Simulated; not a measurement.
# The 1T-SnS2 bilayer (AA) between two gates

How do the bands of the 1T-SnS2 bilayer (AA) follow a displacement field between two gates?

Calculated with an electronic-structure code; plane-wave DFT, PBE-D3(BJ), built-in PAW (set soft_1); PAW set soft_1.

### 1. The starting structure

The cell holds 6 atoms: 4 S and 2 Sn. Its edges and angles: a = 3.700 Å, b = 3.700 Å, c = 44.230 Å, α = 90.0°, β = 90.0°, γ = 120.0°. Regions: layer 1: 1T-SnS2, 3 atoms (2 S and 1 Sn); layer 2: 1T-SnS2, 3 atoms (2 S and 1 Sn). Vacuum lies along c.

### 2. Relaxing the slab

The starting cell is a guess, so the in-plane lattice and the atoms are relaxed first, with the slab cut off from its images along the normal.

Contents of input.yaml:

```yaml
crystal:
  lattice:
    - [3.7, 0.0, 0.0]
    - [-1.85, 3.204293994, 0.0]
    - [0.0, 0.0, 44.2303336865]
  atoms:
    - { symbol: S, position: [0.6666666667, 0.3333333333, 0.4250476637] }
    - { symbol: Sn, position: [0.0, 0.0, 0.4455671432] }
    - { symbol: S, position: [0.3333333333, 0.6666666667, 0.4660866225] }
    - { symbol: S, position: [0.6666666667, 0.3333333333, 0.5339133775] }
    - { symbol: Sn, position: [0.0, 0.0, 0.5544328568] }
    - { symbol: S, position: [0.3333333333, 0.6666666667, 0.5749523363] }
  periodic: [true, true, false]
kpoints:
  mp_grid: { grid: [12, 12, 1] }
hamiltonian:
  xc: pbe
  dispersion: d3bj
  pseudopotentials: { kind: paw, paw: { folder: soft_1 } }
scf:
  occupations: { method: fermi_dirac, width: 0.05 }
  convergence: { dr2_threshold: 1.0e-09 }
relax:
  f_tol: 0.004
  max_steps: 90
  cell: {}
output:
  write_potential: true
  write_density: true
  volumetric_format: npy
```

The run is started by

```sh
dft run input.yaml --threads 4 --pin off --max-ram 8192MiB --backend cpu --events-out ev --progress --plain --runs-dir out
```

Numbers of over 12 decimals in the logs are rounded to 6 here.

The log of the run:

```text
Warning: relax.cell: scf.convergence.dr2_threshold = 1e-9 eV is looser than the 2.16944839217e-10 eV advised for a relaxation that steers and ends on the stress (1e-10 eV for each atom of the cell: 6, times the square of relax.cell.stress_2d_tol = 0.05 N/m over 16.6 Å (the atoms' height at the walk's start and 5 Å past either face), 3.007e-2 GPa, over a crystal's default 0.05). What an SCF threshold leaves in a stress goes as its square root, and in the free energy as the threshold itself, and one threshold admits the most on a small cell: [figures from the program's tests cut] Set scf.convergence.dr2_threshold to 2.16944839217e-10 eV or tighter. [rest of the remark cut]
Engine: dft, x86_64-unknown-linux-gnu
Pseudopotentials: kind: paw
Pseudopotential: S, paw, valence charge 6, recommended cutoff 420 eV (normal), soft_1/S.paw
Pseudopotential: Sn, paw, valence charge 14, recommended cutoff 420 eV (normal), soft_1/Sn.paw
Functional definition: PBE
  parameter kappa = 0.804
  parameter beta = 0.066725
  exchange = pbe_x(kappa = kappa, mu = beta*pi^2/3)
  correlation = pbe_c(beta = beta)
Crystal: 6 atoms, lattice volume = 524.390 Å³
Basis set: ecut = 420 eV, 10287 PW (Γ), exchange–correlation on 50×50×600 points (8 copies of the dense FFT grid, shifted against one another)
Bands: 32, of which v1, the nominal top of the filled ones, is band 26 counted from 1 (25 counted from 0)
Symmetry: 12 space group operations
Space group: P-3m1 (ITA 164), of the structure as read, at distance tolerance 8.1e-5 Å
k-points: 19 of 144
Non-local potential: S, projectors of the file, l = 0: 2, l = 1: 2, l = 2: 1
Non-local potential: Sn, projectors of the file, l = 0: 2, l = 1: 2, l = 2: 2, l = 3: 1
PAW form: soft (Blöchl's): semilocal exchange-correlation on the pseudo side does not see the compensation charge
PAW one-centre angular grid: S, 110 points (default); XC on 64 Gauss nodes
PAW one-centre angular grid: Sn, 590 points (default); XC on 64 Gauss nodes
Initial density: superposition of atomic densities (neutral atoms: chi_scale 0, normalization atom)
Initial wavefunctions: pseudopotential atomic-orbital guess
Functional: x = pbe(κ = 0.804, μ = 0.219515), c = pbe(β = 0.066725)
SCF iter   1: F=—  HF=-15655.305880 eV  |F-HF|=—  |Δ(HF+E_count)|=         —  Δρ=2.66e-2  dr2=4.95e0  ethr=3.10e-3  ⟨swp⟩=23.7  Hψ=6363  notcnv=0
preconditioner: auto → Resta (q_TF=auto, 1.856 Å⁻¹)  ε∞=1.5  [insulator: Δε(μ)=2.085 eV  Ē_g=16.274 eV  σ=0.050 eV  W_gap=1.00  n_scr=26 (ndim 8)  ℏωp=11.7 eV  f_vac=0.759  D(μ)=0.00/eV (n_scr^D=0)  ε∞_Penn≈1.5  vacuum switching on, ρ_ref=1.9e-2 e/Å³]
SCF iter   2: F=—  HF=-15653.687252 eV  |F-HF|=—  |Δ(HF+E_count)|=    1.62e0  Δρ=9.46e-3  dr2=2.64e-1  ethr=3.10e-3  ⟨swp⟩=4.8  Hψ=1795  notcnv=0  defer=32
SCF iter   3: F=—  HF=-15653.679649 eV  |F-HF|=—  |Δ(HF+E_count)|=   7.60e-3  Δρ=3.67e-3  dr2=4.34e-2  ethr=5.07e-4  ⟨swp⟩=3.8  Hψ=1330  notcnv=0  defer=32
SCF iter   4: F=—  HF=-15653.696949 eV  |F-HF|=—  |Δ(HF+E_count)|=   1.73e-2  Δρ=1.51e-3  dr2=9.67e-2  ethr=8.34e-5  ⟨swp⟩=5.3  Hψ=1734  notcnv=0  defer=32
SCF iter   5: F=—  HF=-15653.681641 eV  |F-HF|=—  |Δ(HF+E_count)|=   1.53e-2  Δρ=2.71e-4  dr2=3.53e-4  ethr=8.34e-5  ⟨swp⟩=5.1  Hψ=1538  notcnv=0  defer=32
SCF iter   6: F=—  HF=-15653.681708 eV  |F-HF|=—  |Δ(HF+E_count)|=   6.65e-5  Δρ=9.32e-5  dr2=5.05e-5  ethr=6.79e-7  ⟨swp⟩=4.2  Hψ=1732  notcnv=0  defer=31
SCF iter   7: F=—  HF=-15653.681685 eV  |F-HF|=—  |Δ(HF+E_count)|=   2.20e-5  Δρ=3.72e-5  dr2=5.61e-6  ethr=9.71e-8  ⟨swp⟩=3.1  Hψ=1244  notcnv=0  defer=31
SCF iter   8: F=—  HF=-15653.681689 eV  |F-HF|=—  |Δ(HF+E_count)|=   3.95e-6  Δρ=9.58e-6  dr2=6.35e-7  ethr=1.08e-8  ⟨swp⟩=3.7  Hψ=1674  notcnv=0  defer=31
SCF iter   9: F=—  HF=-15653.681666 eV  |F-HF|=—  |Δ(HF+E_count)|=   2.31e-5  Δρ=2.99e-6  dr2=5.13e-8  ethr=1.22e-9  ⟨swp⟩=2.8  Hψ=1349  notcnv=0  defer=31
SCF iter  10: F=—  HF=-15653.681666 eV  |F-HF|=—  |Δ(HF+E_count)|=   1.17e-8  Δρ=7.29e-7  dr2=3.74e-9  ethr=9.87e-11  ⟨swp⟩=4.2  Hψ=1716  notcnv=0  defer=31
SCF iter  11: F=-15653.681666 eV  HF=-15653.681666 eV  |F-HF|=7.64e-11  |Δ(HF+E_count)|=  6.97e-10  Δρ=1.61e-7  dr2=1.71e-10  ethr=1.92e-12  ⟨swp⟩=14.5  Hψ=5929  notcnv=0
SCF 1 converged in 11 iterations: F = -15653.681666 eV  dr2 = 1.71e-10
  greatest PAW one-centre occupation: 0.994 electrons in one spin orbital (limit 2), on the Sn atom at site 4 (counted from 0), in its partial waves of l = 2
relax step   1: F+E_penalty+E_count = -15653.68166633 eV  Δ(F+E_penalty+E_count) = +0.000e0 eV  max|allowed force component| = 6.118e0 eV/Å  Δτ_max = 0.0000 Å  P = +49.361 N/m  Ω = 524.390 Å³  fix = [c, alpha, beta]  reactions: c +0.000 N/m  (11 SCF iters, accepted)
Crystal: 6 atoms, lattice volume = 542.841 Å³
Basis set: ecut = 420 eV, 10659 PW (Γ), exchange–correlation on 50×50×600 points (8 copies of the dense FFT grid, shifted against one another)
Initial density: handed on by an earlier stage of this run
Initial wavefunctions: those handed on with the density
iter 1 solved again at ethr=6.72e-4 eV; its pass at ethr=3.10e-3 eV (dr2=3.49e-1 eV) is discarded
SCF iter   1: F=—  HF=-15658.281775 eV  |F-HF|=—  |Δ(HF+E_count)|=         —  Δρ=6.42e-3  dr2=3.51e-1  ethr=6.72e-4  ⟨swp⟩=2.7  Hψ=5466  notcnv=0  defer=1
preconditioner: auto → Resta (q_TF=auto, 1.845 Å⁻¹)  ε∞=1.5  [insulator: Δε(μ)=1.158 eV  Ē_g=15.973 eV  σ=0.050 eV  W_gap=1.00  n_scr=24 (ndim 8)  ℏωp=11.5 eV  f_vac=0.757  D(μ)=0.00/eV (n_scr^D=0)  ε∞_Penn≈1.5  vacuum switching on, ρ_ref=1.9e-2 e/Å³]
SCF iter   2: F=—  HF=-15658.197261 eV  |F-HF|=—  |Δ(HF+E_count)|=   8.45e-2  Δρ=2.72e-3  dr2=2.28e-2  ethr=6.72e-4  ⟨swp⟩=4.8  Hψ=1318  notcnv=0  defer=1
SCF iter   3: F=—  HF=-15658.199917 eV  |F-HF|=—  |Δ(HF+E_count)|=   2.66e-3  Δρ=1.48e-3  dr2=1.31e-2  ethr=4.38e-5  ⟨swp⟩=3.9  Hψ=1518  notcnv=0  defer=7
SCF iter   4: F=—  HF=-15658.200537 eV  |F-HF|=—  |Δ(HF+E_count)|=   6.20e-4  Δρ=8.14e-4  dr2=1.15e-2  ethr=2.53e-5  ⟨swp⟩=4.5  Hψ=1287  notcnv=0  defer=8
SCF iter   5: F=—  HF=-15658.199112 eV  |F-HF|=—  |Δ(HF+E_count)|=   1.42e-3  Δρ=1.92e-4  dr2=4.38e-4  ethr=2.22e-5  ⟨swp⟩=2.7  Hψ=849  notcnv=0  defer=7
SCF iter   6: F=—  HF=-15658.199057 eV  |F-HF|=—  |Δ(HF+E_count)|=   5.53e-5  Δρ=4.66e-5  dr2=1.09e-5  ethr=8.42e-7  ⟨swp⟩=3.8  Hψ=1459  notcnv=0  defer=7
SCF iter   7: F=—  HF=-15658.199135 eV  |F-HF|=—  |Δ(HF+E_count)|=   7.76e-5  Δρ=1.10e-5  dr2=8.38e-7  ethr=2.10e-8  ⟨swp⟩=4.2  Hψ=1677  notcnv=0  defer=7
SCF iter   8: F=—  HF=-15658.199110 eV  |F-HF|=—  |Δ(HF+E_count)|=   2.42e-5  Δρ=4.03e-6  dr2=1.04e-7  ethr=1.61e-9  ⟨swp⟩=3.6  Hψ=1259  notcnv=0  defer=8
[...]
relax step   4: F+E_penalty+E_count = -15660.49543622 eV  Δ(F+E_penalty+E_count) = -4.812e-1 eV  max|allowed force component| = 3.612e-1 eV/Å  Δτ_max = 0.1922 Å  P = +0.498 N/m  Ω = 533.733 Å³  energy of the carried Pulay correction = -2.917e-4 eV  fix = [c, alpha, beta]  reactions: c +0.000 N/m  (10 SCF iters, accepted)
[...]
relax step   5: F+E_penalty+E_count = -15660.64137062 eV  Δ(F+E_penalty+E_count) = -1.459e-1 eV  max|allowed force component| = 1.775e-1 eV/Å  Δτ_max = 0.2000 Å  P = -0.751 N/m  Ω = 528.554 Å³  energy of the carried Pulay correction = -1.306e-4 eV  fix = [c, alpha, beta]  reactions: c -0.000 N/m  (10 SCF iters, accepted)
[...]
relax step   6: F+E_penalty+E_count = -15660.70221082 eV  Δ(F+E_penalty+E_count) = -6.084e-2 eV  max|allowed force component| = 1.249e-1 eV/Å  Δτ_max = 0.1946 Å  P = -0.273 N/m  Ω = 517.147 Å³  energy of the carried Pulay correction = +2.298e-4 eV  fix = [c, alpha, beta]  reactions: c -0.000 N/m  (10 SCF iters, accepted)
[...]
relax step   7: F+E_penalty+E_count = -15660.71109205 eV  Δ(F+E_penalty+E_count) = -8.881e-3 eV  max|allowed force component| = 1.617e-2 eV/Å  Δτ_max = 0.0767 Å  P = +0.026 N/m  Ω = 515.329 Å³  energy of the carried Pulay correction = +2.879e-4 eV  fix = [c, alpha, beta]  reactions: c +0.000 N/m  (9 SCF iters, accepted)
[...]
relax step   8: F+E_penalty+E_count = -15660.71161200 eV  Δ(F+E_penalty+E_count) = -5.200e-4 eV  max|allowed force component| = 5.250e-3 eV/Å  Δτ_max = 0.0214 Å  P = -0.020 N/m  Ω = 515.327 Å³  energy of the carried Pulay correction = +2.880e-4 eV  fix = [c, alpha, beta]  reactions: c -0.000 N/m  (9 SCF iters, accepted)
[...]
relax step   9: F+E_penalty+E_count = -15660.71164924 eV  Δ(F+E_penalty+E_count) = -3.724e-5 eV  max|allowed force component| = 7.813e-4 eV/Å  Δτ_max = 0.0051 Å  P = -0.003 N/m  Ω = 515.175 Å³  energy of the carried Pulay correction = +2.929e-4 eV  fix = [c, alpha, beta]  reactions: c -0.000 N/m  (9 SCF iters, accepted)
Initial wavefunctions: pseudopotential atomic-orbital guess (no wavefunctions were taken with the density)
iter 1 solved again at ethr=6.00e-7 eV; its pass at ethr=3.10e-3 eV (dr2=3.12e-4 eV) is discarded
SCF iter   1: F=—  HF=-15660.711493 eV  |F-HF|=—  |Δ(HF+E_count)|=         —  Δρ=5.95e-6  dr2=7.00e-8  ethr=6.00e-7  ⟨swp⟩=5.5  Hψ=7934  notcnv=0
eigensolver tolerance schedule: the retry pair's looser diagonalisation over-reported the residual by 4457.64 of it (diagonalisation noise at 6.33 of the residual, at the tolerance the schedule requests for it); recorded, not acted on — ethr = c·dr2/N_el stays at c = 1.0e-1
SCF iter   2: F=—  HF=-15660.711464 eV  |F-HF|=—  |Δ(HF+E_count)|=   2.87e-5  Δρ=3.80e-6  dr2=7.36e-8  ethr=1.35e-10  ⟨swp⟩=5.9  Hψ=2413  notcnv=0
SCF iter   3: F=—  HF=-15660.711464 eV  |F-HF|=—  |Δ(HF+E_count)|=   7.51e-9  Δρ=2.21e-6  dr2=5.30e-9  ethr=1.35e-10  ⟨swp⟩=2.8  Hψ=1051  notcnv=0
SCF iter   4: F=—  HF=-15660.711464 eV  |F-HF|=—  |Δ(HF+E_count)|=   1.41e-8  Δρ=8.05e-7  dr2=1.60e-8  ethr=1.02e-11  ⟨swp⟩=3.3  Hψ=1436  notcnv=0
SCF iter   5: F=—  HF=-15660.711464 eV  |F-HF|=—  |Δ(HF+E_count)|=   1.57e-9  Δρ=5.17e-7  dr2=6.34e-9  ethr=1.02e-11  ⟨swp⟩=3.6  Hψ=1190  notcnv=0
SCF iter   6: F=-15660.711464 eV  HF=-15660.711464 eV  |F-HF|=2.76e-10  |Δ(HF+E_count)|=  9.84e-10  Δρ=1.77e-7  dr2=2.33e-10  ethr=1.92e-12  ⟨swp⟩=15.5  Hψ=5734  notcnv=0
SCF 10 converged in 6 iterations: F = -15660.711464 eV  dr2 = 2.33e-10
relax step  10: F+E_penalty+E_count = -15660.71146385 eV  Δ(F+E_penalty+E_count) = +1.854e-4 eV  max|allowed force component| = 7.803e-4 eV/Å  Δτ_max = 0.0000 Å  P = -0.012 N/m  Ω = 515.175 Å³  fix = [c, alpha, beta]  reactions: c -0.000 N/m  stress off target by 1.20e-2 N/m on what of the cell is left free  SCF on the basis re-selected at this cell (its energy is not comparable with the rows above)  (6 SCF iters)
basis re-selected at this cell: Δ(F+E_penalty+E_count) = +1.854e-4 eV, ΔP = -0.009 N/m vs the last step (what re-selecting the basis moved, of the pressure what is left beyond the Pulay correction that the steps carried, after the strain that the cell walked since its last selection, with what the two solves' SCF thresholds leave and, on support functions, any second-order correction that the steps lacked; it is no m [...]
WARN: The input density's exchange-correlation potential varies sharply where the density is thin. Do not read a vacuum level from v_tot or v_xc, or from such a field of the output density. On a cell that repeats whose density bears no net charge and no dipole along the vacuum's axis use v_es (v_loc + v_h of the components); under efield.dipole_correction with no amplitude use v_es + v_field, which holds any external [...]
SCF converged after 6 iterations
Free energy (F): -15660.711464 eV
Harris-Foulkes:  -15660.711464 eV  (|F-HF|=2.76e-10)
Internal energy: -15660.711464 eV  (E = F + TS)
E sigma→0 (E₀):  -15660.711464 eV
Entropy (-TS):   -0.000000 eV (-0.000 meV/atom)
Fermi energy:    -5.935585 eV
--- Per-component energies (eV) ---
  E_band       = -918.643813
  E_kinetic    = 757.739114
  E_local      = -160103.894879  (includes V_loc(G=0)·N_el)
  E_nonlocal   = 428.773101
  E_hartree    = 79589.861141
  E_xc         = -604.562715
  E_vxc        = -488.036275  (∫ρ·V_xc dr)
  E_paw        = -11178.210550  (= ΣΔE_a)
  E_vpaw       = -692.950521  (= ΣTr[D̂ρ^β])
  E_aug_tail   = 0.000587  (compensation charges beyond the density's cutoff)
  E_ewald      = 75451.249959
  E_disp       = -1.667222  (pairwise vdW)
  E_smearing   = -0.000000  (= −TS)
  E_closure    = 0.000000  (closes the sum)
  Σ components = -15660.711464   (vs F -15660.711464, Δ=0.00e0)
--- Forces (eV/Å), atoms counted from 1 ---
  atom   1  S      0.00000000    -0.00000000    -0.00046391
  atom   2  Sn    -0.00000000     0.00000000    -0.00078031
  atom   3  S     -0.00000000     0.00000000    -0.00012431
  atom   4  S     -0.00000000    -0.00000000     0.00012431
  atom   5  Sn     0.00000000    -0.00000000     0.00078031
  atom   6  S     -0.00000000     0.00000000     0.00046391
  max |Σ_I F_I| component: 3.64e-17 eV/Å
--- 2D stress c σ (N/m, compression-positive) ---
       -0.011966       0.000000      -0.000000
        0.000000      -0.011966      -0.000000
       -0.000000      -0.000000      -0.000000
  P = ½ c Tr σ = -0.0120 N/m
--- Band table (eV; the first three rows and the last of 19) ---
  k-point 0: bands = [... 22 lower, -6.9243, -6.9243, -6.8489, -6.8489, -4.5532, -3.9035, -2.9518, -2.9159, ... 2 higher]
  k-point 1: bands = [... 22 lower, -7.1564, -6.9647, -6.8635, -6.7740, -4.1796, -3.7817, -2.5613, -2.5128, ... 2 higher]
  k-point 2: bands = [... 22 lower, -7.6942, -6.9300, -6.8635, -6.7390, -3.9349, -3.7407, -2.1406, -1.9286, ... 2 higher]
  k-point 18: bands = [... 22 lower, -7.7349, -7.7349, -7.1491, -7.1491, -4.4178, -3.8596, -0.9856, -0.9856, ... 2 higher]
  the weakly bound empty levels are not read free of the cell's end (no_gap_told)
--- Relaxed structure (9 steps of the walk, 9 accepted, 1 SCFs on fresh bases) ---
  F+E_penalty+E_count = -15660.71146385 eV   max|allowed force component| = 7.803e-4 eV/Å   (the final SCF, on the basis selected at the relaxed cell)
  cell:  # Å, volume = 515.1748 Å³
    - [3.667346, 0.0, 0]
    - [-1.833673, 3.176015, 0]
    - [0, 0, 44.2303336865]
  atoms:
    - { symbol: S, position: [0.666667, 0.333333, 0.400778] }
    - { symbol: Sn, position: [-9.971988176475756e-18, 0, 0.434297] }
    - { symbol: S, position: [0.333333, 0.666667, 0.467761] }
    - { symbol: S, position: [0.666667, 0.333333, 0.532239] }
    - { symbol: Sn, position: [9.97198817647586e-18, 0, 0.565703] }
    - { symbol: S, position: [0.333333, 0.666667, 0.599222] }
```

Elapsed: 50 s, on 4 threads of Intel Xeon Platinum 8488C (Sapphire Rapids), shared host; peak memory 1 GiB; 3.1 min of CPU time.

Step by step:

```csv
step,energy less that of the first step (eV),largest force component (eV/Å),volume (Å³)
1,0.0000,6.1176,524.39
2,-4.5174,3.4862,542.84
3,-6.3326,1.6441,541.71
4,-6.8138,0.3612,533.73
5,-6.9597,0.1775,528.55
6,-7.0205,0.1249,517.15
7,-7.0294,0.0162,515.33
8,-7.0299,0.0053,515.33
9,-7.0300,0.0008,515.17
10*,-7.0298,0.0008,515.17
```

Relaxation steps marked * repeat the geometry before them on a plane-wave basis chosen anew for their cell, so energy and pressure can jump there.

The run keeps the 12 symmetry operations that it works with, so distortions that break them were not tested.

```
cell as run  before  after  change
      a (Å)   3.700  3.667  -0.9 %
      b (Å)   3.700  3.667  -0.9 %
```

The atoms that moved most (Å, along periodic axes as changes of fractional coordinates times the final cell, across vacuum about the mean position):

```
atom     dx     dy      dz  length
  S6  0.000  0.000   1.073   1.073
  S1  0.000  0.000  -1.073   1.073
 Sn2  0.000  0.000  -0.498   0.498
 Sn5  0.000  0.000   0.498   0.498
  S4  0.000  0.000  -0.074   0.074
  S3  0.000  0.000   0.074   0.074
```

Final coordinates:

```xyz
6
Lattice="3.6673 0.0000 0.0000 -1.8337 3.1760 0.0000 0.0000 0.0000 44.2303" Properties=species:S:1:pos:R:3
S     1.8337    1.0587   17.7265
Sn    0.0000    0.0000   19.2091
S     0.0000    2.1173   20.6892
S     1.8337    1.0587   23.5411
Sn    0.0000    0.0000   25.0212
S     0.0000    2.1173   26.5038
```

The lattice constant a goes from 3.700 to 3.667 Å.

[end of part 1 of 3]

[Logs are printed without paths, hosts, clocks, repeated set-up lines and the standing remarks that a program may print on its own settings, such as how far it seeks lower states.]

[Hosts, paths, dates, database ids (printed as entryN), source tags and the programs' standing remarks are cut or masked in the printed files.]

[Maps of the electrostatic potential energy from the program leave out the sawtooth potential of an applied field or a dipole correction, so their vacuum need not be flat; planar profiles and work functions include it.]
